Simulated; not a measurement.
# Simulated STM of Rh(531), part 3 of 3

Aim: Tersoff-Hamann images and vacuum spectra of Rh(531).

Plane-wave DFT, PBE, built-in PAW (the session's first sound run).

So far, work function, upper face (eV): step 2 (relaxing the slab) 4.53; step 3 (images and spectra) 4.52.

## 4. Varying the input

Level of this step: plane-wave DFT, PBE, built-in PAW; Tersoff-Hamann images.

A run with a changed input: it repeats the earlier run that gave the images with kpoints.mp_grid.grid from [14, 14, 1] to [4, 4, 1]; its output block differs too.

Contents of input.yaml:

```yaml
crystal:
  lattice:
    - [4.65403051, 0.0, 0.0]
    - [-0.77567175, 4.58893597, 0.0]
    - [0.0, 0.0, 23.4231723359]
  atoms:
    - { symbol: Rh, position: [0.77142857, 0.62857143, 0.3628885054] }
    - { symbol: Rh, position: [0.02857143, 0.17142857, 0.3903108043] }
    - { symbol: Rh, position: [0.28571429, 0.71428571, 0.4177331032] }
    - { symbol: Rh, position: [0.5415044434, 0.2505453915, 0.4411363] }
    - { symbol: Rh, position: [0.798567792, 0.794987455, 0.4693520875] }
    - { symbol: Rh, position: [0.0573227815, 0.3408365022, 0.4983968514] }
    - { symbol: Rh, position: [0.3173344782, 0.8887651957, 0.5264813997] }
    - { symbol: Rh, position: [0.5757891403, 0.4346655793, 0.5547091637] }
    - { symbol: Rh, position: [0.8292168652, 0.9698182878, 0.5812658976] }
    - { symbol: Rh, position: [0.0894353374, 0.513474373, 0.6062175337] }
    - { symbol: Rh, position: [0.3418107666, 0.0552181631, 0.6309400311] }
kpoints:
  mp_grid: { grid: [4, 4, 1] }
hamiltonian:
  xc: pbe
scf:
  occupations: { method: fermi_dirac, width: 0.05 }
  convergence: { dr2_threshold: 1.0e-09 }
  n_extra_bands: 23
efield:
  axis: 3
  dipole_correction: true
  ramp_position: 0.97
  ramp_width: 0.06
output:
  band_densities: [{ e_range: [-0.4, 0] }, { e_range: [0, 0.4] }]
  write_potential: true
  write_density: true
  volumetric_format: npy
```

Launch:

```bash
$ dft run input.yaml --threads 4 --pin off --max-ram 6144MiB --backend cpu --events-out ev --progress --plain --runs-dir out
```

Numbers of over 12 decimals in the logs are rounded to 6 here.

The log of the run:

```text
[...]
Crystal: 11 atoms, lattice volume = 500.250 Å³
Basis set: ecut = 420 eV, 9759 PW (Γ)
Bands: 117, of which v1, the nominal top of the filled ones, is band 94 counted from 1 (93 counted from 0)
Symmetry: 1 space group operations
[...]
k-points: 10 of 16 (time reversal used)
[...]
SCF iter   1: F=—  HF=-70425.151368 eV  |F-HF|=—  |Δ(HF+E_count)|=         —  Δρ=8.37e-3  dr2=4.44e-1  ethr=1.77e-3  p=-0.009 e·Å  D=-3.21e-3 V/Å  ΔV_dip=0.08 eV  dr2_dipole=6.44e-3  V_vac-E_F(+/−)=4.47/4.39 eV  ⟨swp⟩=8.4  Hψ=5204  notcnv=0  defer=49
[...]
SCF iter  11: F=-70425.137504 eV  HF=-70425.137504 eV  |F-HF|=1.41e-9  |Δ(HF+E_count)|=   2.65e-9  Δρ=3.15e-7  dr2=6.93e-10  ethr=1.00e-12  p=-0.008 e·Å  D=-2.76e-3 V/Å  ΔV_dip=0.06 eV  dr2_dipole=5.76e-12  V_vac-E_F(+/−)=4.53/4.46 eV  ⟨swp⟩=16.8  Hψ=4122  notcnv=0
SCF 1 converged in 11 iterations: F = -70425.137504 eV  dr2 = 6.93e-10
[...]
SCF converged after 11 iterations
Free energy (F): -70425.137504 eV
[...]
Internal energy: -70424.982935 eV  (E = F + TS)
E sigma→0 (E₀):  -70425.060220 eV
Entropy (-TS):   -0.154569 eV (-14.052 meV/atom)
Fermi energy:    3.615307 eV
Dipole field:    D = -0.002759 V/Å  (p = -0.007626 e·Å, saw-weighted, corrected)
Work function:   Φ+ = 4.5296 eV   Φ− = 4.4650 eV
[...]
--- Band table (eV; the first three rows and the last of 10) ---
  k-point 0: bands = [... 90 lower, 3.1837, 3.2400, 3.3301, 3.5110, 3.6213, 3.7770, 3.8681, 3.9629, ... 19 higher]
  k-point 1: bands = [... 90 lower, 3.0928, 3.3329, 3.4589, 3.6344, 3.6913, 3.8152, 3.8687, 4.0377, ... 19 higher]
  k-point 2: bands = [... 90 lower, 3.3180, 3.4195, 3.5472, 3.7222, 3.7267, 3.7587, 3.8104, 3.9260, ... 19 higher]
  k-point 9: bands = [... 90 lower, 3.6736, 3.7658, 3.8715, 3.9323, 3.9493, 3.9746, 4.0456, 4.1142, ... 19 higher]
--- Band densities, each state counted as filled ---
  window                                       electrons  max residual (eV)  cut levels
  e_range: [-0.4, 0]                            7.250000             3.9e-6           0
  e_range: [0, 0.4]                             9.125000             3.2e-5           0
```

Wall time 26 s (4 threads of Arm Neoverse V1, shared host); peak memory 1.5 GiB.

```csv
quantity,this run,earlier run,difference
"work function, upper face (eV)",4.530,4.521,0.0090
"work function, lower face (eV)",4.465,4.451,0.014
dipole along the normal (e·Å),-0.007626,-0.008182,5.6e-4
decay constant at -0.4 V (Å⁻¹),1.200,1.204,-0.0034
"corrugation at -0.4 V, setpoint from 3 Å (Å)",0.7171,0.6738,0.043
decay constant at +0.4 V (Å⁻¹),1.103,1.101,0.0024
"corrugation at +0.4 V, setpoint from 3 Å (Å)",0.7236,0.7449,-0.021
```

What moves beyond 0.01 in its unit (for the dipole 0.5 % and 5e-5 e·Å, for corrugations under 0.1 Å a tenth of their size): dipole along the normal (+0.000556 e·Å), corrugation at -0.4 V, setpoint from 3 Å (+0.0433 Å), corrugation at +0.4 V, setpoint from 3 Å (-0.0213 Å) and work function, lower face (+0.0137 eV).

The change shows in the results, which are not taken further.

## 5. The same run with other settings

Another changed input: it repeats the earlier run that gave the images with scf.mixing.algorithm to anderson, scf.mixing.beta to 0.9, scf.mixing.ndim to 4 and kpoints.mp_grid.grid from [14, 14, 1] to [7, 7, 1]; its output block differs too.

input.yaml, as its differences from that of step 4:

```diff
@@ -18,3 +18,3 @@
 kpoints:
-  mp_grid: { grid: [4, 4, 1] }
+  mp_grid: { grid: [7, 7, 1] }
 hamiltonian:
@@ -25,2 +25,3 @@
   n_extra_bands: 23
+  mixing: { algorithm: anderson, beta: 0.9, ndim: 4 }
 efield:
```

The log of the run:

```text
[...]
Crystal: 11 atoms, lattice volume = 500.250 Å³
Basis set: ecut = 420 eV, 9759 PW (Γ)
Bands: 117, of which v1, the nominal top of the filled ones, is band 94 counted from 1 (93 counted from 0)
Symmetry: 1 space group operations
[...]
k-points: 25 of 49 (time reversal used)
[...]
SCF iter   1: F=—  HF=-70425.085200 eV  |F-HF|=—  |Δ(HF+E_count)|=         —  Δρ=7.88e-3  dr2=3.75e-1  ethr=1.77e-3  p=-0.009 e·Å  D=-3.21e-3 V/Å  ΔV_dip=0.08 eV  dr2_dipole=5.47e-3  V_vac-E_F(+/−)=4.47/4.39 eV  ⟨swp⟩=8.4  Hψ=13536  notcnv=0  defer=114
[...]
SCF iter  12: F=-70425.068773 eV  HF=-70425.068773 eV  |F-HF|=2.91e-11  |Δ(HF+E_count)|=  3.20e-10  Δρ=3.45e-7  dr2=5.66e-10  ethr=1.00e-12  p=-0.008 e·Å  D=-2.93e-3 V/Å  ΔV_dip=0.07 eV  dr2_dipole=9.20e-12  V_vac-E_F(+/−)=4.52/4.45 eV  ⟨swp⟩=15.8  Hψ=10397  notcnv=0
SCF 1 converged in 12 iterations: F = -70425.068773 eV  dr2 = 5.66e-10
[...]
SCF converged after 12 iterations
Stability not checked: this state was not tested for a lower state beside it, because the mixer in use, unlike msr1, does not test its closes by its own steps (another_mixer; see scf.mixing.algorithm and scf.lower_state_search)
Free energy (F): -70425.068773 eV
[...]
Internal energy: -70424.911433 eV  (E = F + TS)
E sigma→0 (E₀):  -70424.990103 eV
Entropy (-TS):   -0.157340 eV (-14.304 meV/atom)
Fermi energy:    3.624467 eV
Dipole field:    D = -0.002926 V/Å  (p = -0.008090 e·Å, saw-weighted, corrected)
Work function:   Φ+ = 4.5174 eV   Φ− = 4.4489 eV
[...]
--- Band table (eV; the first three rows and the last of 25) ---
  k-point 0: bands = [... 90 lower, 3.1924, 3.2454, 3.3345, 3.5151, 3.6303, 3.7853, 3.8774, 3.9679, ... 19 higher]
  k-point 1: bands = [... 90 lower, 3.1290, 3.2630, 3.4699, 3.5380, 3.7044, 3.8082, 3.8634, 3.9405, ... 19 higher]
  k-point 2: bands = [... 90 lower, 3.1126, 3.3351, 3.4990, 3.6168, 3.7091, 3.8204, 3.9453, 3.9786, ... 19 higher]
  k-point 24: bands = [... 90 lower, 3.3443, 3.4364, 3.5084, 3.7036, 3.7267, 3.7631, 3.9605, 3.9892, ... 19 higher]
--- Band densities, each state counted as filled ---
  window                                       electrons  max residual (eV)  cut levels
  e_range: [-0.4, 0]                            7.714286             3.9e-6           0
  e_range: [0, 0.4]                             9.265306             2.5e-5           0
```

Elapsed: 87 s, on 4 threads; peak memory 2.3 GiB; 5.7 min of CPU time.

```csv
quantity,this run,earlier run,difference
"work function, upper face (eV)",4.517,4.521,-0.0031
"work function, lower face (eV)",4.449,4.451,-0.0023
dipole along the normal (e·Å),-0.008090,-0.008182,9.2e-5
decay constant at -0.4 V (Å⁻¹),1.202,1.204,-0.0018
"corrugation at -0.4 V, setpoint from 3 Å (Å)",0.6646,0.6738,-0.0092
decay constant at +0.4 V (Å⁻¹),1.102,1.101,0.0010
"corrugation at +0.4 V, setpoint from 3 Å (Å)",0.7442,0.7449,-7.1e-4
```

What moves beyond 0.01 in its unit (for the dipole 0.5 % and 5e-5 e·Å, for corrugations under 0.1 Å a tenth of their size): dipole along the normal (+9.2e-05 e·Å).

The change shows in the results, which are not taken further.

## 6. Outcome

| Property | Result |
| --- | --- |
| work function | 4.52 eV |
| filled states, sample bias -0.05 V, setpoint the mean density at 3 Å | corrugation 0.69 Å, highest over Rh |
| filled states, sample bias -0.05 V, setpoint the mean density at 4.5 Å | corrugation 0.41 Å, highest over Rh |
| filled states, sample bias -0.4 V, setpoint the mean density at 3 Å | corrugation 0.67 Å, highest over Rh |
| filled states, sample bias -0.4 V, setpoint the mean density at 4.5 Å | corrugation 0.35 Å, highest over Rh |
| filled states, sample bias -1.2 V, setpoint the mean density at 3 Å | corrugation 0.59 Å, highest over Rh |
| filled states, sample bias -1.2 V, setpoint the mean density at 4.5 Å | corrugation 0.28 Å, highest over Rh |
| empty states, sample bias +0.05 V, setpoint the mean density at 3 Å | corrugation 0.67 Å, highest over Rh |
| empty states, sample bias +0.05 V, setpoint the mean density at 4.5 Å | corrugation 0.33 Å, highest over Rh |
| empty states, sample bias +0.4 V, setpoint the mean density at 3 Å | corrugation 0.74 Å, highest over Rh |
| empty states, sample bias +0.4 V, setpoint the mean density at 4.5 Å | corrugation 0.34 Å, highest over Rh |
| empty states, sample bias +1.2 V, setpoint the mean density at 3 Å | corrugation 0.77 Å, highest over Rh |
| empty states, sample bias +1.2 V, setpoint the mean density at 4.5 Å | corrugation 0.37 Å, highest over Rh |

**Reading.** The bright spots lie over Rh in the filled states and over Rh in the empty states, with corrugations from 0.28 to 0.77 Å. Between 3 and 5 Å the density falls as exp(−2κz) with κ from 1.08 to 1.22 Å⁻¹, so the current drops by a factor of 8.6 to 12 per ångström. On this stepped face the corrugation is mostly the profile of the step. Windows of 0.1 eV or less hold few states of the mesh, so their images are sensitive to sampling. The Tersoff-Hamann model takes an s-wave tip and leaves out forces between tip and sample. The in-plane cell was held at the value typed in, not relaxed. Spin-orbit coupling is left out, which matters for the bands of elements this heavy.

[Logs are printed without paths, hosts, clocks, repeated set-up lines and the standing remarks that a program may print on its own settings, such as how far it seeks lower states.]

[Hosts, paths, dates, database ids (printed as entryN), source tags and the programs' standing remarks are cut or masked in the printed files.]
